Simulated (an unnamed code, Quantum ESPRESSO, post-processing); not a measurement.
# Ti2CS2 MXene, 1 layer: capacitance across a vacuum gap, part 4 of 6

How does the Fermi level of Ti2CS2 MXene, 1 layer move as charge is added against a counter-electrode?

Quantum ESPRESSO 7.5; plane-wave DFT, PBEsol, GBRV ultrasoft pseudopotentials; geometry by the unnamed code with PAW datasets.

So far. Step 5 (Self-consistent run): The electrode's potential over the Fermi level goes from 4.622 to 6.209 eV, the far face's from 6.202 to 6.211 eV. Step 6 (Ground state: charge 0.0125 e): The electrode's potential over the Fermi level goes from 6.209 to 7.796 eV, the far face's from 6.211 to 6.207 eV.

### Step 7. Ground state: charge 0.025 e

The input, q4.in:

```
&control
  prefix = 'q4'
  outdir = './out'
  pseudo_dir = './pseudo'
  calculation = 'scf'
  tprnfor = .true.
/
&system
  ibrav = 0
  nat = 5
  ntyp = 3
  ecutwfc = 40
  ecutrho = 200
  occupations = 'smearing'
  smearing = 'fd'
  degauss = 0.004
  assume_isolated = 'esm'
  esm_bc = 'bc3'
  tot_charge = 0.025
/
&electrons
  conv_thr = 1e-08
  mixing_beta = 0.4
  electron_maxstep = 120
  mixing_mode = 'local-TF'
  startingpot = 'file'
/
ATOMIC_SPECIES
  S   32.0600  s_pbesol_v1.4.uspp.F.UPF
  Ti  47.8670  ti_pbesol_v1.4.uspp.F.UPF
  C   12.0110  c_pbesol_v1.2.uspp.F.UPF
CELL_PARAMETERS angstrom
  3.19745650607631 0.00000000000000 0.00000000000000
  -1.59872825303815 2.76907856175791 0.00000000000000
  0.00000000000000 0.00000000000000 21.90849201660000
ATOMIC_POSITIONS crystal
  S   0.333333333333 0.666666666667 -0.080271726951
  Ti  0.666666666667 0.333333333333 -0.009853191024
  C   -0.000000000000 -0.000000000000 0.045644373018
  Ti  0.333333333333 0.666666666667 0.101141967583
  S   0.666666666667 0.333333333333 0.171560529416
K_POINTS automatic
  24 24 1 0 0 0
```

Started as:

```
$ cp -r out/q3.save out/q4.save
$ OMP_NUM_THREADS=1 mpirun -n 4 pw.x -nk 4 -in q4.in > q4.out
```

The log of the run:

```text
[banner, memory and clock lines left out]
Program PWSCF v.7.5 starts
[...]
Message from routine setup:
[...]
number of electrons       =        39.98
     number of Kohn-Sham states=           24
     kinetic-energy cutoff     =      40.0000  Ry
     charge density cutoff     =     200.0000  Ry
[...]
number of k points=    61  Fermi-Dirac smearing, width (Ry)=  0.0040
[...]
Dense  grid:    62569 G-vectors     FFT dimensions: (  27,  27, 192)
[...]
The initial density is read from file :
[...]
negative rho (up, down):  5.735E-03 0.000E+00
     Starting wfcs are   32 randomized atomic wfcs
[...]
negative rho (up, down):  5.490E-03 0.000E+00
[...]
estimated scf accuracy    <       0.07825529 Ry
[...]
negative rho (up, down):  5.188E-03 0.000E+00
[...]
estimated scf accuracy    <       0.04030983 Ry
[...]
negative rho (up, down):  5.117E-03 0.000E+00
[...]
estimated scf accuracy    <       0.00152313 Ry
[...]
negative rho (up, down):  5.104E-03 0.000E+00
[...]
estimated scf accuracy    <       0.00625605 Ry
[...]
negative rho (up, down):  5.094E-03 0.000E+00
[...]
estimated scf accuracy    <       0.00239987 Ry
[...]
negative rho (up, down):  5.084E-03 0.000E+00
[...]
estimated scf accuracy    <       0.00283652 Ry
[...]
negative rho (up, down):  5.051E-03 0.000E+00
[...]
estimated scf accuracy    <       0.00222475 Ry
[...]
negative rho (up, down):  5.038E-03 0.000E+00
[...]
estimated scf accuracy    <       0.00084516 Ry
[...]
negative rho (up, down):  5.058E-03 0.000E+00
[...]
estimated scf accuracy    <       0.00058941 Ry
[...]
negative rho (up, down):  5.185E-03 0.000E+00
[...]
estimated scf accuracy    <       0.00049354 Ry
[...]
negative rho (up, down):  5.290E-03 0.000E+00
[...]
estimated scf accuracy    <       0.00062652 Ry
[...]
negative rho (up, down):  5.264E-03 0.000E+00
[...]
estimated scf accuracy    <       0.00001372 Ry
[...]
negative rho (up, down):  5.293E-03 0.000E+00
[...]
estimated scf accuracy    <       0.00008398 Ry
[...]
negative rho (up, down):  5.311E-03 0.000E+00
[...]
estimated scf accuracy    <       0.00007975 Ry
[...]
negative rho (up, down):  5.303E-03 0.000E+00
[...]
estimated scf accuracy    <       0.00013816 Ry
[...]
negative rho (up, down):  5.363E-03 0.000E+00
[...]
estimated scf accuracy    <       0.00037145 Ry
[...]
negative rho (up, down):  5.496E-03 0.000E+00
[...]
estimated scf accuracy    <       0.00048626 Ry
[...]
negative rho (up, down):  5.388E-03 0.000E+00
[...]
estimated scf accuracy    <       0.00001036 Ry
[...]
negative rho (up, down):  5.387E-03 0.000E+00
[...]
estimated scf accuracy    <       0.00000709 Ry
[...]
negative rho (up, down):  5.560E-03 0.000E+00
[...]
estimated scf accuracy    <       0.00000339 Ry
[...]
negative rho (up, down):  5.626E-03 0.000E+00
[...]
estimated scf accuracy    <       0.00003331 Ry
[...]
negative rho (up, down):  5.655E-03 0.000E+00
[...]
estimated scf accuracy    <       0.00000075 Ry
[...]
negative rho (up, down):  5.702E-03 0.000E+00
[...]
estimated scf accuracy    <       0.00000063 Ry
[...]
negative rho (up, down):  5.743E-03 0.000E+00
[...]
estimated scf accuracy    <       0.00000633 Ry
[...]
negative rho (up, down):  5.746E-03 0.000E+00
[...]
estimated scf accuracy    <       0.00000238 Ry
[...]
negative rho (up, down):  5.763E-03 0.000E+00
[...]
estimated scf accuracy    <       0.00000150 Ry
[...]
negative rho (up, down):  5.759E-03 0.000E+00
[...]
estimated scf accuracy    <       0.00000007 Ry
[...]
negative rho (up, down):  5.757E-03 0.000E+00
[...]
estimated scf accuracy    <       0.00000003 Ry
[...]
negative rho (up, down):  5.754E-03 0.000E+00
[...]
estimated scf accuracy    <       0.00000001 Ry
[...]
negative rho (up, down):  5.760E-03 0.000E+00
[...]
the Fermi energy is    -9.3923 ev
!    total energy              =    -298.18179966 Ry
     estimated scf accuracy    <          1.9E-09 Ry
     smearing contrib. (-TS)   =      -0.00090842 Ry
     internal energy E=F+TS    =    -298.18089124 Ry
[...]
one-electron contribution =  -21446.22933189 Ry
     hartree contribution      =   10710.32690879 Ry
     xc contribution           =     -56.01599324 Ry
     ewald contribution        =   10493.73752510 Ry
     convergence has been achieved in  30 iterations
     negative rho (up, down):  5.760E-03 0.000E+00
[...]
Total force =     0.016379     Total SCF correction =     0.000142
[...]
```

Numbers from this step:

```
Fermi energy                                                   : -9.392 eV
vacuum line at the lower end of the cell, over the Fermi level : 6.214 eV
slope of the potential above                                   : 0.5103 eV/Å
vacuum line at the upper end of the cell, over the Fermi level : 9.392 eV
```

The electrode's potential over the Fermi level goes from 7.796 to 9.392 eV, the far face's from 6.207 to 6.214 eV.

### Step 8. Ground state: charge 0.0499 e

q5.in is the input of step 7 with these lines changed:

```diff
@@ -1,3 +1,3 @@
 &control
-  prefix = 'q4'
+  prefix = 'q5'
   outdir = './out'
@@ -18,3 +18,3 @@
   esm_bc = 'bc3'
-  tot_charge = 0.025
+  tot_charge = 0.0499
 /
```

Started as:

```
$ cp -r out/q4.save out/q5.save
$ OMP_NUM_THREADS=1 mpirun -n 4 pw.x -nk 4 -in q5.in > q5.out
```

The log of the run:

```text
[banner, memory and clock lines left out]
Program PWSCF v.7.5 starts
[...]
Message from routine setup:
[...]
number of electrons       =        39.95
     number of Kohn-Sham states=           24
     kinetic-energy cutoff     =      40.0000  Ry
     charge density cutoff     =     200.0000  Ry
[...]
number of k points=    61  Fermi-Dirac smearing, width (Ry)=  0.0040
[...]
Dense  grid:    62569 G-vectors     FFT dimensions: (  27,  27, 192)
[...]
The initial density is read from file :
[...]
negative rho (up, down):  5.757E-03 0.000E+00
     Starting wfcs are   32 randomized atomic wfcs
[...]
negative rho (up, down):  5.267E-03 0.000E+00
[...]
estimated scf accuracy    <       0.36230013 Ry
[...]
negative rho (up, down):  5.212E-03 0.000E+00
[...]
estimated scf accuracy    <       0.16504989 Ry
[...]
negative rho (up, down):  5.441E-03 0.000E+00
[...]
estimated scf accuracy    <       0.01245579 Ry
[...]
negative rho (up, down):  5.289E-03 0.000E+00
[...]
estimated scf accuracy    <       0.02148144 Ry
[...]
negative rho (up, down):  5.078E-03 0.000E+00
[...]
estimated scf accuracy    <       0.00877804 Ry
[...]
negative rho (up, down):  5.002E-03 0.000E+00
[...]
estimated scf accuracy    <       0.02414481 Ry
[...]
negative rho (up, down):  4.981E-03 0.000E+00
[...]
estimated scf accuracy    <       0.01546011 Ry
[...]
negative rho (up, down):  4.784E-03 0.000E+00
[...]
estimated scf accuracy    <       0.01269038 Ry
[...]
negative rho (up, down):  4.618E-03 0.000E+00
[...]
estimated scf accuracy    <       0.00550764 Ry
[...]
negative rho (up, down):  4.528E-03 0.000E+00
[...]
estimated scf accuracy    <       0.00174158 Ry
[...]
negative rho (up, down):  4.510E-03 0.000E+00
[...]
estimated scf accuracy    <       0.00072277 Ry
[...]
negative rho (up, down):  4.502E-03 0.000E+00
[...]
estimated scf accuracy    <       0.00132226 Ry
[...]
negative rho (up, down):  5.793E-03 0.000E+00
[...]
estimated scf accuracy    <       0.00000344 Ry
[...]
negative rho (up, down):  5.794E-03 0.000E+00
[...]
estimated scf accuracy    <       0.00000038 Ry
[...]
negative rho (up, down):  5.793E-03 0.000E+00
[...]
estimated scf accuracy    <       0.00000037 Ry
[...]
negative rho (up, down):  5.796E-03 0.000E+00
[...]
estimated scf accuracy    <       0.00000007 Ry
[...]
negative rho (up, down):  5.795E-03 0.000E+00
[...]
estimated scf accuracy    <       0.00000012 Ry
[...]
negative rho (up, down):  5.799E-03 0.000E+00
[...]
estimated scf accuracy    <       0.00000003 Ry
[...]
negative rho (up, down):  5.798E-03 0.000E+00
[...]
estimated scf accuracy    <       0.00000008 Ry
[...]
negative rho (up, down):  5.797E-03 0.000E+00
[...]
estimated scf accuracy    <       0.00000005 Ry
[...]
negative rho (up, down):  5.796E-03 0.000E+00
[...]
estimated scf accuracy    <       0.00000001 Ry
[...]
negative rho (up, down):  5.802E-03 0.000E+00
[...]
the Fermi energy is   -12.5827 ev
!    total energy              =    -298.16169490 Ry
     estimated scf accuracy    <          2.9E-09 Ry
     smearing contrib. (-TS)   =      -0.00092386 Ry
     internal energy E=F+TS    =    -298.16077104 Ry
[...]
one-electron contribution =  -21436.89717197 Ry
     hartree contribution      =   10700.99897230 Ry
     xc contribution           =     -56.00009646 Ry
     ewald contribution        =   10493.73752510 Ry
     convergence has been achieved in  53 iterations
     negative rho (up, down):  5.802E-03 0.000E+00
[...]
Total force =     0.016580     Total SCF correction =     0.000140
[...]
```

Read from the output:

```
Fermi energy                                                   : -12.58 eV
vacuum line at the lower end of the cell, over the Fermi level : 6.219 eV
slope of the potential above                                   : 1.018 eV/Å
vacuum line at the upper end of the cell, over the Fermi level : 12.58 eV
```

The electrode's potential over the Fermi level goes from 9.392 to 12.582 eV, the far face's from 6.214 to 6.219 eV.

Gauss's law asks for a slope of 180.95 q/A = 1.020 eV/Å in the gap; the run gives 1.018.

Each curve counts from the Fermi level of its own run.

The potential energy (potential at -0.025 e) oscillates, so the rows of the table below give means over windows of 2 Å about each position, cut where the curve ends. Its maxima inside the range that stand out by 2 % of the span (Å: eV): -1.0: -4.30, 0.6: -5.84, 1.5: -5.89, 3.1: -4.41, 5.6: 5.61. Its minima: -1.7: -12.7, -0.2: -16.0, 1.0: -8.19, 2.2: -15.9, 3.8: -12.7.

The runs together. The potential energy by z; means over each step:

```csv
z (Å),potential at -0.025 e (eV),potential at -0.0125 e (eV),potential at 0 e (eV),potential at 0.0125 e (eV),potential at 0.025 e (eV),potential at 0.0499 e (eV)
-10,6.20,6.20,6.21,6.21,6.21,6.22
-8,6.20,6.20,6.21,6.21,6.21,6.22
-6,6.20,6.20,6.21,6.21,6.21,6.22
-4,6.05,6.05,6.06,6.06,6.06,6.07
-2,-4.69,-4.69,-4.68,-4.69,-4.68,-4.68
0,-9.85,-9.85,-9.84,-9.84,-9.84,-9.83
2,-9.87,-9.85,-9.84,-9.84,-9.82,-9.81
4,-4.77,-4.73,-4.69,-4.66,-4.62,-4.55
6,5.40,5.72,6.06,6.39,6.73,7.41
8,4.55,5.38,6.21,7.04,7.88,9.57
10,3.57,4.89,6.21,7.53,8.86,11.5
```

### Step 9. Potential against charge, and the capacitance

This step gave:

```
mean capacitance (straight-line fit) : 1.421 μF/cm²
effective gap ε₀/C                   : 6.231 Å
```

The electrode's potential less the Fermi level by charge of the slab:

```csv
charge of the slab (1e13 e/cm²),electrode's potential less the Fermi level (eV)
-2.82,3.05
-1.41,4.62
0.00,6.21
1.41,7.80
2.82,9.39
5.64,12.6
```

The differential capacitance by charge of the slab:

```csv
charge of the slab (1e13 e/cm²),differential capacitance (μF/cm²)
-2.12,1.43
-0.71,1.43
0.71,1.42
2.12,1.42
4.23,1.41
```

(Continued in part 5 of 6.)

[Logs are printed without paths, hosts, clocks, repeated set-up lines and the standing remarks that a program may print on its own settings, such as how far it seeks lower states.]

[Hosts, paths, dates, database ids (printed as entryN), source tags and the programs' standing remarks are cut or masked in the printed files.]

[Maps of the electrostatic potential energy from the unnamed code leave out the sawtooth potential of an applied field or a dipole correction, so their vacuum need not be flat; planar profiles and work functions include it.]
